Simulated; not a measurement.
**K on Mo(110): change of the work function**

How does one ordered layer of K (longbridge site) change the work function of Mo(110), and what dipole does each adsorbate carry?

Calculated with an electronic-structure code; plane-wave DFT, PBE, built-in PAW, in the first sound run; inputs show where later runs differ.

## 1. The starting structure

The cell holds 4 atoms: 4 Mo. Its edges and angles: a = 2.728 Å, b = 2.728 Å, c = 24.682 Å, α = 90.0°, β = 90.0°, γ = 70.5°. Vacuum lies along c.

Coordinates:

```cif
data_structure
_symmetry_space_group_name_H-M 'P 1'
_symmetry_Int_Tables_number 1
_cell_length_a 2.7280
_cell_length_b 2.7280
_cell_length_c 24.6822
_cell_angle_alpha 90.000
_cell_angle_beta 90.000
_cell_angle_gamma 70.529
_cell_volume 173.18
loop_
_atom_site_label
_atom_site_type_symbol
_atom_site_fract_x
_atom_site_fract_y
_atom_site_fract_z
_atom_site_occupancy
Mo1 Mo 0.00000 0.00000 0.36464 1
Mo2 Mo 0.50000 0.50000 0.45488 1
Mo3 Mo 0.00000 0.00000 0.54512 1
Mo4 Mo 0.50000 0.50000 0.63536 1
```

## 2. The clean slab

The bare slab comes first, as the zero from which every change is counted. The two lowest layers are held at bulk places and the upper ones relax. The dipole correction removes the false field that a one-sided slab makes across the periodic vacuum, so each face gets a flat vacuum level of its own.

Contents of input.yaml:

```yaml
crystal:
  lattice:
    - [2.2273863607, -1.575, 0.0]
    - [2.2273863607, 1.575, 0.0]
    - [0.0, 0.0, 24.6821590822]
  atoms:
    - { symbol: Mo, position: [0.0, 0.0, 0.3646358477] }
    - { symbol: Mo, position: [0.5, 0.5, 0.4548786159] }
    - { symbol: Mo, position: [0.0, 0.0, 0.5451213841] }
    - { symbol: Mo, position: [0.5, 0.5, 0.6353641523] }
kpoints:
  mp_grid: { grid: [12, 12, 1] }
hamiltonian:
  xc: pbe
scf:
  occupations: { method: fermi_dirac, width: 0.1 }
  convergence: { dr2_threshold: 1.0e-08 }
efield:
  axis: 3
  dipole_correction: true
  ramp_position: 0.97
  ramp_width: 0.06
relax:
  f_tol: 0.02
  max_steps: 60
  constraints: [{ sites: [0, 1] }]
output:
  write_potential: true
  write_density: true
  volumetric_format: npy
```

On the command line:

```sh
dft run input.yaml --threads 4 --pin off --max-ram 6144MiB --backend cpu --events-out ev --progress --plain --runs-dir out
```

Numbers of over 12 decimals in the logs are rounded to 6 here.

The program printed:

```text
Engine: dft, aarch64-unknown-linux-gnu
Pseudopotentials: kind: paw
Pseudopotential: Mo, paw, valence charge 14, recommended cutoff 420 eV (normal), Mo.paw
Functional definition: PBE
  parameter kappa = 0.804
  parameter beta = 0.066725
  exchange = pbe_x(kappa = kappa, mu = beta*pi^2/3)
  correlation = pbe_c(beta = beta)
Crystal: 4 atoms, lattice volume = 173.177 Å³
Basis set: ecut = 420 eV, 3445 PW (Γ), exchange–correlation on 40×40×360 points (8 copies of the dense FFT grid, shifted against one another)
Bands: 34, of which v1, the nominal top of the filled ones, is band 28 counted from 1 (27 counted from 0)
Symmetry: 4 space group operations
k-points: 43 of 144
Non-local potential: Mo, projectors of the file, l = 0: 3, l = 1: 2, l = 2: 2, l = 3: 1
PAW form: soft (Blöchl's): semilocal exchange-correlation on the pseudo side does not see the compensation charge
PAW one-centre angular grid: Mo, 590 points (default); XC on 64 Gauss nodes
Initial density: superposition of atomic densities (neutral atoms: chi_scale 0, normalization atom), corrected by the library's trained network
Initial wavefunctions: pseudopotential atomic-orbital guess
Functional: x = pbe(κ = 0.804, μ = 0.219515), c = pbe(β = 0.066725)
SCF iter   1: F=—  HF=-19821.647128 eV  |F-HF|=—  |Δ(HF+E_count)|=         —  Δρ=3.78e-3  dr2=1.40e-1  ethr=1.77e-3  p=-0.000 e·Å  D=-4.77e-14 V/Å  ΔV_dip=0.00 eV  dr2_dipole=1.17e-6  V_vac-E_F(+/−)=4.86/4.86 eV  ⟨swp⟩=8.9  Hψ=15645  notcnv=0  defer=5
efield: sawtooth ramp at fractional position 0.9700 (set: `efield.ramp_position`, or a place that a band, a saddle search or an elastic batch's reference lends), width 0.0600; the density the first Hamiltonian is built on has a dipole p = -0.000 e·Å; the dipole correction subtracts the counter field D = -4.77e-14 V/Å, which shifts the + side's vacuum level by +0.00 eV against the − side's; the planar-averaged density in the ramp window peaks in size at 1.4e-5 e/Å³
automatic band count: the SCF goes on with 40 bands, as 34 were too few: the levels above may hold too much charge
preconditioner: auto → LDOS  [metal: Δε(μ)=0.026 eV  Ē_g=5.170 eV  σ=0.100 eV  W_gap=0.07  n_scr=16 (ndim 8)  ℏωp=13.8 eV  f_vac=0.563  D(μ)=3.57/eV (n_scr^D=14)  β→1.0]
SCF iter   2: F=—  HF=-19821.643445 eV  |F-HF|=—  |Δ(HF+E_count)|=   3.68e-3  Δρ=1.93e-3  dr2=1.96e-2  ethr=2.50e-4  p=0.000 e·Å  D=4.94e-6 V/Å  ΔV_dip=-0.00 eV  dr2_dipole=1.04e-6  V_vac-E_F(+/−)=4.70/4.70 eV  ⟨swp⟩=2.1  Hψ=2763  notcnv=0  defer=21
SCF iter   3: F=—  HF=-19821.641435 eV  |F-HF|=—  |Δ(HF+E_count)|=   2.01e-3  Δρ=5.02e-4  dr2=1.45e-3  ethr=3.50e-5  p=0.000 e·Å  D=3.71e-6 V/Å  ΔV_dip=-0.00 eV  dr2_dipole=1.26e-7  V_vac-E_F(+/−)=4.72/4.72 eV  ⟨swp⟩=2.2  Hψ=2388  notcnv=0  defer=21
SCF iter   4: F=—  HF=-19821.641192 eV  |F-HF|=—  |Δ(HF+E_count)|=   2.43e-4  Δρ=1.36e-4  dr2=7.48e-5  ethr=2.60e-6  p=0.000 e·Å  D=1.73e-6 V/Å  ΔV_dip=-0.00 eV  dr2_dipole=3.25e-8  V_vac-E_F(+/−)=4.71/4.71 eV  ⟨swp⟩=3.0  Hψ=2598  notcnv=0  defer=21
SCF iter   5: F=—  HF=-19821.641218 eV  |F-HF|=—  |Δ(HF+E_count)|=   2.63e-5  Δρ=3.96e-5  dr2=6.14e-6  ethr=1.34e-7  p=0.000 e·Å  D=1.87e-7 V/Å  ΔV_dip=-0.00 eV  dr2_dipole=7.65e-10  V_vac-E_F(+/−)=4.70/4.70 eV  ⟨swp⟩=2.6  Hψ=2473  notcnv=0  defer=21
SCF iter   6: F=—  HF=-19821.641292 eV  |F-HF|=—  |Δ(HF+E_count)|=   7.41e-5  Δρ=1.55e-5  dr2=8.69e-7  ethr=1.10e-8  p=-0.000 e·Å  D=-9.80e-8 V/Å  ΔV_dip=0.00 eV  dr2_dipole=2.52e-12  V_vac-E_F(+/−)=4.70/4.70 eV  ⟨swp⟩=2.1  Hψ=2413  notcnv=0  defer=21
SCF iter   7: F=—  HF=-19821.641293 eV  |F-HF|=—  |Δ(HF+E_count)|=   4.78e-7  Δρ=4.02e-6  dr2=7.37e-8  ethr=1.55e-9  p=-0.000 e·Å  D=-1.26e-7 V/Å  ΔV_dip=0.00 eV  dr2_dipole=3.54e-11  V_vac-E_F(+/−)=4.69/4.69 eV  ⟨swp⟩=2.1  Hψ=2303  notcnv=0  defer=21
SCF iter   8: F=-19821.641293 eV  HF=-19821.641293 eV  |F-HF|=4.35e-9  |Δ(HF+E_count)|=   8.38e-8  Δρ=1.47e-6  dr2=6.61e-9  ethr=1.79e-11  p=-0.000 e·Å  D=-2.54e-8 V/Å  ΔV_dip=0.00 eV  dr2_dipole=1.82e-12  V_vac-E_F(+/−)=4.69/4.69 eV  ⟨swp⟩=10.7  Hψ=11443  notcnv=0
SCF 1 converged in 8 iterations: F = -19821.641293 eV  dr2 = 6.61e-9
  greatest PAW one-centre occupation: 0.998 electrons in one spin orbital (limit 2), on the Mo atom at site 0 (counted from 0), in its partial waves of l = 0
relax step   1: F+E_penalty+E_count = -19821.64129266 eV  Δ(F+E_penalty+E_count) = +0.000e0 eV  max|allowed force component| = 6.071e-1 eV/Å  Δτ_max = 0.0000 Å  (8 SCF iters, accepted)
Bands: 40, of which v1, the nominal top of the filled ones, is band 28 counted from 1 (27 counted from 0)
Initial density: handed on by an earlier stage of this run
Initial wavefunctions: those handed on with the density
iter 1 solved again at ethr=6.81e-4 eV; its pass at ethr=3.10e-3 eV (dr2=3.81e-1 eV) is discarded
SCF iter   1: F=—  HF=-19821.655298 eV  |F-HF|=—  |Δ(HF+E_count)|=         —  Δρ=9.01e-3  dr2=3.79e-1  ethr=6.81e-4  p=0.000 e·Å  D=7.10e-7 V/Å  ΔV_dip=-0.00 eV  dr2_dipole=2.16e-3  V_vac-E_F(+/−)=4.71/4.71 eV  ⟨swp⟩=1.6  Hψ=6582  notcnv=0  defer=26
efield: sawtooth ramp at fractional position 0.9700 (set: `efield.ramp_position`, or a place that a band, a saddle search or an elastic batch's reference lends), width 0.0600; the density the first Hamiltonian is built on has a dipole p = 0.000 e·Å; the dipole correction subtracts the counter field D = 7.10e-7 V/Å, which shifts the + side's vacuum level by -0.00 eV against the − side's; the planar-averaged density in the ramp window peaks in size at 3.6e-6 e/Å³
preconditioner: auto → LDOS  [metal: Δε(μ)=0.032 eV  Ē_g=5.280 eV  σ=0.100 eV  W_gap=0.08  n_scr=16 (ndim 8)  ℏωp=13.8 eV  f_vac=0.569  D(μ)=3.64/eV (n_scr^D=14)  β→1.0]
SCF iter   2: F=—  HF=-19821.637649 eV  |F-HF|=—  |Δ(HF+E_count)|=   1.76e-2  Δρ=4.01e-3  dr2=1.08e-1  ethr=6.78e-4  p=0.007 e·Å  D=7.44e-3 V/Å  ΔV_dip=-0.18 eV  dr2_dipole=1.22e-3  V_vac-E_F(+/−)=4.51/4.69 eV  ⟨swp⟩=2.3  Hψ=2710  notcnv=0  defer=26
SCF iter   3: F=—  HF=-19821.629265 eV  |F-HF|=—  |Δ(HF+E_count)|=   8.38e-3  Δρ=1.79e-3  dr2=1.82e-2  ethr=1.92e-4  p=0.006 e·Å  D=6.37e-3 V/Å  ΔV_dip=-0.16 eV  dr2_dipole=2.87e-4  V_vac-E_F(+/−)=4.55/4.71 eV  ⟨swp⟩=2.4  Hψ=3010  notcnv=0  defer=26
SCF iter   4: F=—  HF=-19821.625513 eV  |F-HF|=—  |Δ(HF+E_count)|=   3.75e-3  Δρ=4.20e-4  dr2=7.00e-4  ethr=3.26e-5  p=0.007 e·Å  D=7.29e-3 V/Å  ΔV_dip=-0.18 eV  dr2_dipole=1.75e-5  V_vac-E_F(+/−)=4.52/4.70 eV  ⟨swp⟩=3.0  Hψ=2790  notcnv=0  defer=26
[...]
SCF iter   2: F=—  HF=-19821.665867 eV  |F-HF|=—  |Δ(HF+E_count)|=   3.93e-3  Δρ=2.32e-3  dr2=4.41e-2  ethr=1.98e-4  p=0.006 e·Å  D=6.20e-3 V/Å  ΔV_dip=-0.15 eV  dr2_dipole=3.08e-3  V_vac-E_F(+/−)=4.55/4.71 eV  ⟨swp⟩=2.0  Hψ=2819  notcnv=0  defer=26
SCF iter   3: F=—  HF=-19821.662932 eV  |F-HF|=—  |Δ(HF+E_count)|=   2.93e-3  Δρ=8.29e-4  dr2=4.40e-3  ethr=7.87e-5  p=0.006 e·Å  D=6.03e-3 V/Å  ΔV_dip=-0.15 eV  dr2_dipole=6.38e-4  V_vac-E_F(+/−)=4.55/4.70 eV  ⟨swp⟩=2.0  Hψ=2289  notcnv=0  defer=26
SCF iter   4: F=—  HF=-19821.662281 eV  |F-HF|=—  |Δ(HF+E_count)|=   6.51e-4  Δρ=2.74e-4  dr2=4.17e-4  ethr=7.86e-6  p=0.005 e·Å  D=5.32e-3 V/Å  ΔV_dip=-0.13 eV  dr2_dipole=6.02e-5  V_vac-E_F(+/−)=4.57/4.70 eV  ⟨swp⟩=3.5  Hψ=3103  notcnv=0  defer=26
SCF iter   5: F=—  HF=-19821.662247 eV  |F-HF|=—  |Δ(HF+E_count)|=   3.44e-5  Δρ=7.82e-5  dr2=1.95e-5  ethr=7.44e-7  p=0.005 e·Å  D=5.03e-3 V/Å  ΔV_dip=-0.12 eV  dr2_dipole=1.52e-6  V_vac-E_F(+/−)=4.57/4.70 eV  ⟨swp⟩=2.5  Hψ=2528  notcnv=0  defer=26
SCF iter   6: F=—  HF=-19821.662255 eV  |F-HF|=—  |Δ(HF+E_count)|=   8.41e-6  Δρ=2.97e-5  dr2=1.83e-6  ethr=3.48e-8  p=0.005 e·Å  D=4.92e-3 V/Å  ΔV_dip=-0.12 eV  dr2_dipole=6.07e-9  V_vac-E_F(+/−)=4.57/4.70 eV  ⟨swp⟩=2.1  Hψ=2353  notcnv=0  defer=26
SCF iter   7: F=—  HF=-19821.662328 eV  |F-HF|=—  |Δ(HF+E_count)|=   7.26e-5  Δρ=1.27e-5  dr2=5.23e-7  ethr=3.28e-9  p=0.005 e·Å  D=4.84e-3 V/Å  ΔV_dip=-0.12 eV  dr2_dipole=2.79e-8  V_vac-E_F(+/−)=4.58/4.70 eV  ⟨swp⟩=2.2  Hψ=2457  notcnv=0  defer=26
SCF iter   8: F=—  HF=-19821.662328 eV  |F-HF|=—  |Δ(HF+E_count)|=   8.18e-8  Δρ=2.77e-6  dr2=3.21e-8  ethr=9.33e-10  p=0.005 e·Å  D=4.83e-3 V/Å  ΔV_dip=-0.12 eV  dr2_dipole=1.62e-9  V_vac-E_F(+/−)=4.58/4.70 eV  ⟨swp⟩=2.8  Hψ=3060  notcnv=0  defer=26
SCF iter   9: F=-19821.662328 eV  HF=-19821.662328 eV  |F-HF|=6.61e-9  |Δ(HF+E_count)|=   1.92e-8  Δρ=8.01e-7  dr2=1.26e-9  ethr=1.79e-11  p=0.005 e·Å  D=4.82e-3 V/Å  ΔV_dip=-0.12 eV  dr2_dipole=8.80e-14  V_vac-E_F(+/−)=4.58/4.70 eV  ⟨swp⟩=10.0  Hψ=11105  notcnv=0
SCF 3 converged in 9 iterations: F = -19821.662328 eV  dr2 = 1.26e-9
relax step   3: F+E_penalty+E_count = -19821.66232783 eV  Δ(F+E_penalty+E_count) = -2.104e-2 eV  max|allowed force component| = 1.718e-1 eV/Å  Δτ_max = 0.0695 Å  (9 SCF iters, accepted)
SCF iter   1: F=—  HF=-19821.663910 eV  |F-HF|=—  |Δ(HF+E_count)|=         —  Δρ=8.39e-4  dr2=3.50e-3  ethr=6.23e-5  p=0.005 e·Å  D=4.82e-3 V/Å  ΔV_dip=-0.12 eV  dr2_dipole=1.17e-4  V_vac-E_F(+/−)=4.57/4.69 eV  ⟨swp⟩=2.4  Hψ=3395  notcnv=0  defer=26
efield: sawtooth ramp at fractional position 0.9700 (set: `efield.ramp_position`, or a place that a band, a saddle search or an elastic batch's reference lends), width 0.0600; the density the first Hamiltonian is built on has a dipole p = 0.005 e·Å; the dipole correction subtracts the counter field D = 4.82e-3 V/Å, which shifts the + side's vacuum level by -0.12 eV against the − side's; the planar-averaged density in the ramp window peaks in size at 4.2e-6 e/Å³
preconditioner: auto → LDOS  [metal: Δε(μ)=0.010 eV  Ē_g=5.198 eV  σ=0.100 eV  W_gap=0.02  n_scr=16 (ndim 8)  ℏωp=13.8 eV  f_vac=0.567  D(μ)=3.47/eV (n_scr^D=14)  β→1.0]
SCF iter   2: F=—  HF=-19821.663782 eV  |F-HF|=—  |Δ(HF+E_count)|=   1.29e-4  Δρ=4.26e-4  dr2=1.37e-3  ethr=6.24e-6  p=0.004 e·Å  D=4.06e-3 V/Å  ΔV_dip=-0.10 eV  dr2_dipole=2.10e-5  V_vac-E_F(+/−)=4.60/4.70 eV  ⟨swp⟩=2.0  Hψ=2569  notcnv=0  defer=26
SCF iter   3: F=—  HF=-19821.663686 eV  |F-HF|=—  |Δ(HF+E_count)|=   9.57e-5  Δρ=1.70e-4  dr2=1.67e-4  ethr=2.44e-6  p=0.004 e·Å  D=4.18e-3 V/Å  ΔV_dip=-0.10 eV  dr2_dipole=3.14e-6  V_vac-E_F(+/−)=4.59/4.69 eV  ⟨swp⟩=2.0  Hψ=2242  notcnv=0  defer=26
SCF iter   4: F=—  HF=-19821.663652 eV  |F-HF|=—  |Δ(HF+E_count)|=   3.40e-5  Δρ=4.02e-5  dr2=5.53e-6  ethr=2.98e-7  p=0.004 e·Å  D=4.07e-3 V/Å  ΔV_dip=-0.10 eV  dr2_dipole=5.64e-7  V_vac-E_F(+/−)=4.60/4.70 eV  ⟨swp⟩=3.4  Hψ=3040  notcnv=0  defer=26
SCF iter   5: F=—  HF=-19821.663725 eV  |F-HF|=—  |Δ(HF+E_count)|=   7.28e-5  Δρ=1.23e-5  dr2=5.70e-7  ethr=9.88e-9  p=0.004 e·Å  D=3.99e-3 V/Å  ΔV_dip=-0.10 eV  dr2_dipole=4.14e-8  V_vac-E_F(+/−)=4.60/4.70 eV  ⟨swp⟩=2.7  Hψ=2634  notcnv=0  defer=26
SCF iter   6: F=—  HF=-19821.663725 eV  |F-HF|=—  |Δ(HF+E_count)|=   2.09e-7  Δρ=3.79e-6  dr2=5.80e-8  ethr=1.02e-9  p=0.004 e·Å  D=3.95e-3 V/Å  ΔV_dip=-0.10 eV  dr2_dipole=2.21e-9  V_vac-E_F(+/−)=4.60/4.70 eV  ⟨swp⟩=2.3  Hψ=2338  notcnv=0  defer=26
SCF iter   7: F=-19821.663725 eV  HF=-19821.663725 eV  |F-HF|=3.94e-9  |Δ(HF+E_count)|=   3.95e-8  Δρ=1.56e-6  dr2=8.46e-9  ethr=1.79e-11  p=0.004 e·Å  D=3.94e-3 V/Å  ΔV_dip=-0.10 eV  dr2_dipole=2.54e-10  V_vac-E_F(+/−)=4.60/4.70 eV  ⟨swp⟩=10.8  Hψ=11522  notcnv=0
SCF 4 converged in 7 iterations: F = -19821.663725 eV  dr2 = 8.46e-9
relax step   4: F+E_penalty+E_count = -19821.66372504 eV  Δ(F+E_penalty+E_count) = -1.397e-3 eV  max|allowed force component| = 6.160e-3 eV/Å  Δτ_max = 0.0105 Å  (7 SCF iters, accepted)
NSCF: frozen V_eff on 43 k-points
the band table was solved once a step of the walk had ended and its energy, with any forces and stress, was formed, with the checks that follow a solve (8311 applications of the Hamiltonian). They found nothing against the state; the energy, forces and stress were not computed again (output.eigenvalues in the input reference)
SCF converged after 7 iterations
Free energy (F): -19821.663725 eV
Harris-Foulkes:  -19821.663725 eV  (|F-HF|=3.94e-9)
Internal energy: -19821.546906 eV  (E = F + TS)
E sigma→0 (E₀):  -19821.605316 eV
Entropy (-TS):   -0.116819 eV (-29.205 meV/atom)
Fermi energy:    4.749028 eV
Dipole field:    D = 0.003959 V/Å  (p = 0.003789 e·Å, saw-weighted, corrected)
Work function:   Φ+ = 4.5981 eV   Φ− = 4.6959 eV
Levels:          The Fermi level and band energies are counted from a zero that moves with the ramp; work functions are not
--- Per-component energies (eV) ---
  E_band       = -1128.803111
  E_kinetic    = 1758.636080
  E_local      = -73076.345041  (includes V_loc(G=0)·N_el)
  E_nonlocal   = 573.008628
  E_hartree    = 35551.715061
  E_xc         = -730.509319
  E_vxc        = -911.323819  (∫ρ·V_xc dr)
  E_paw        = -12805.328644  (= ΣΔE_a)
  E_vpaw       = -576.218630  (= ΣTr[D̂ρ^β])
  E_aug_tail   = 0.000170  (compensation charges beyond the density's cutoff)
  E_efield     = 0.000007  (sawtooth field / dipole correction)
  E_vefield    = 0.002053  (∫n·V_field dr)
  E_ewald      = 28907.276150
  E_smearing   = -0.116819  (= −TS)
  E_closure    = -0.000000  (closes the sum)
  Σ components = -19821.663725   (vs F -19821.663725, Δ=0.00e0)
--- Forces (eV/Å), atoms counted from 1 ---
  atom   1  Mo     0.00000000     0.00000000     0.48968418
  atom   2  Mo     0.00000000    -0.00000000    -0.48732710
  atom   3  Mo     0.00000000    -0.00000000    -0.00615965
  atom   4  Mo     0.00000000     0.00000000     0.00374722
  max |Σ_I F_I| component: 5.54e-5 eV/Å
--- Band table (eV; the first three rows and the last of 43) ---
  k-point 0: bands = [... 24 lower, 3.2679, 3.3587, 3.5222, 3.7666, 4.8655, 5.1015, 5.8499, 5.9160, ... 8 higher]
  k-point 1: bands = [... 24 lower, 3.1262, 3.2374, 3.5562, 3.9741, 4.5550, 5.1890, 5.4643, 5.7715, ... 8 higher]
  k-point 2: bands = [... 24 lower, 2.9540, 3.0742, 3.7021, 3.9784, 4.4501, 4.6794, 5.6510, 5.7078, ... 8 higher]
  k-point 42: bands = [... 24 lower, 3.2412, 5.2680, 5.2859, 5.5507, 5.7353, 6.1980, 7.4154, 7.7054, ... 8 higher]
--- Relaxed structure (4 steps of the walk, 3 accepted, 0 SCFs on fresh bases) ---
  F+E_penalty+E_count = -19821.66372504 eV   max|allowed force component| = 6.160e-3 eV/Å
  atoms:
    - { symbol: Mo, position: [0.0, 0.0, 0.364636] }
    - { symbol: Mo, position: [0.500000, 0.500000, 0.454879] }
    - { symbol: Mo, position: [-3.918100186470955e-19, 3.918100186470955e-19, 0.546022] }
    - { symbol: Mo, position: [0.500000, 0.500000, 0.632974] }
```

Elapsed: 20 s, on 4 threads of Arm Neoverse V2, shared host; peak memory 0.61 GiB; 77 s of CPU time.

Step by step:

| step | energy less that of the first step (eV) | largest force component (eV/Å) |
| --- | --- | --- |
| 1 | 0.0000 | 0.6071 |
| 2 | 0.0156 | 0.8030 |
| 3 | -0.0210 | 0.1718 |
| 4 | -0.0224 | 0.0062 |

Relaxation step 2 was tried and not accepted.

Forces are held to the 4 operations that the run works with; a distortion that breaks them can't arise in this run.

The atoms that moved most (Å):

| atom | dx | dy | dz | length |
| --- | --- | --- | --- | --- |
| Mo4 | 0.000 | 0.000 | -0.059 | 0.059 |
| Mo3 | 0.000 | 0.000 | 0.022 | 0.022 |

Numbers from this step:

* energy at zero smearing: -19821.6053 eV
* work function, upper face: 4.598 eV
* work function, lower face: 4.696 eV
* dipole along the normal: 0.003789 e·Å
* step between the vacuum levels: -0.09771 eV

Running mean over 2.227 Å of the planar mean; the ramp of the sawtooth is left out. Table of electron's electrostatic potential energy less the Fermi level by z:

| z (Å) | electron's electrostatic potential energy less the Fermi level (eV) |
| --- | --- |
| 4 | 4.69 |
| 5 | 4.68 |
| 6 | 4.55 |
| 7 | 3.21 |
| 8 | -5.98 |
| 9 | -12.4 |
| 10 | -12.7 |
| 11 | -12.9 |
| 12 | -12.7 |
| 13 | -12.8 |
| 14 | -13.4 |
| 15 | -13.3 |
| 16 | -11.5 |
| 17 | -1.49 |
| 18 | 3.99 |
| 19 | 4.54 |
| 20 | 4.59 |
| 21 | 4.60 |

The relaxation took 4 steps and lowered the energy by 0.022 eV; the largest force on the free atoms ends at 0.0062 eV/Å.

The work function of the upper face is 4.60 eV.

(Continued in part 2 of 5.)

[Logs are printed without paths, hosts, clocks, repeated set-up lines and the standing remarks that a program may print on its own settings, such as how far it seeks lower states.]

[Hosts, paths, dates, database ids (printed as entryN), source tags and the programs' standing remarks are cut or masked in the printed files.]

[Maps of the electrostatic potential energy from the program leave out the sawtooth potential of an applied field or a dipole correction, so their vacuum need not be flat; planar profiles and work functions include it.]
